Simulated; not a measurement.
# The potential step between two gates: 2H-WS2 bilayer, 2H (AA')

Two oppositely charged gates put a neutral stack in a displacement field D. The voltage between them is D/ε₀ times an electrical distance, shorter than the real one because the stack screens.

How it was computed: unnamed code, plane waves with PAW datasets (the program's set soft_1), PBE-D3(BJ); isolated slab, charged sheets 5 Å from the outer atoms behind model barriers, atoms held. Voltages count from the uncharged case.

| run | D/ε₀ (V/nm) | step in an electron's potential, upper less lower gate (eV) |
| --- | --- | --- |
| run 1 | −1.810 | −1.630 |
| run 2 | 0.000 | 0.000 |
| run 3 | 0.905 | 0.815 |
| run 4 | 1.810 | 1.630 |
| run 5 | 2.714 | 2.444 |
| run 6 | 3.619 | ? |

Q: Estimate the withheld value from the rows shown.

A least-squares line through the 5 rows shown has slope 0.9005 and intercept 0.0000; no row lies more than 0.001 eV off it. The size of the slope, 0.900 nm, is the electrical distance; the sheets are 1.923 nm apart, and screening reaches beyond the outer atoms. At 3.619 it gives 0.9005 × 3.619 + 0.0000 = 3.259 eV, beyond the rows fitted. Rounding and scatter of the rows alone allow about ±0.001 eV there.

The run itself gives 3.259 eV: a miss of 0.000 eV, or 0.0 % of the value. Screening stays linear to within 1 % over this range.

**Limits.** The gates are model sheets, not atoms. Spin-orbit coupling is left out, which changes the bands of elements this heavy.

Measured cost of this study's runs, whether or not they are used above (PBE-D3(BJ), WS2, 6 atoms, cutoff 420 eV), all on 4 threads of Arm Neoverse V1, shared host:

| run | k-mesh | runs | wall time |
| --- | --- | --- | --- |
| cell relaxation | 12×12×1 | 1 | 46 s |
| SCF, bands and DOS | 30×30×1 | 3 | 81 to 83 s each |
| SCF and bands | 30×30×1 | 3 | 80 to 81 s each |
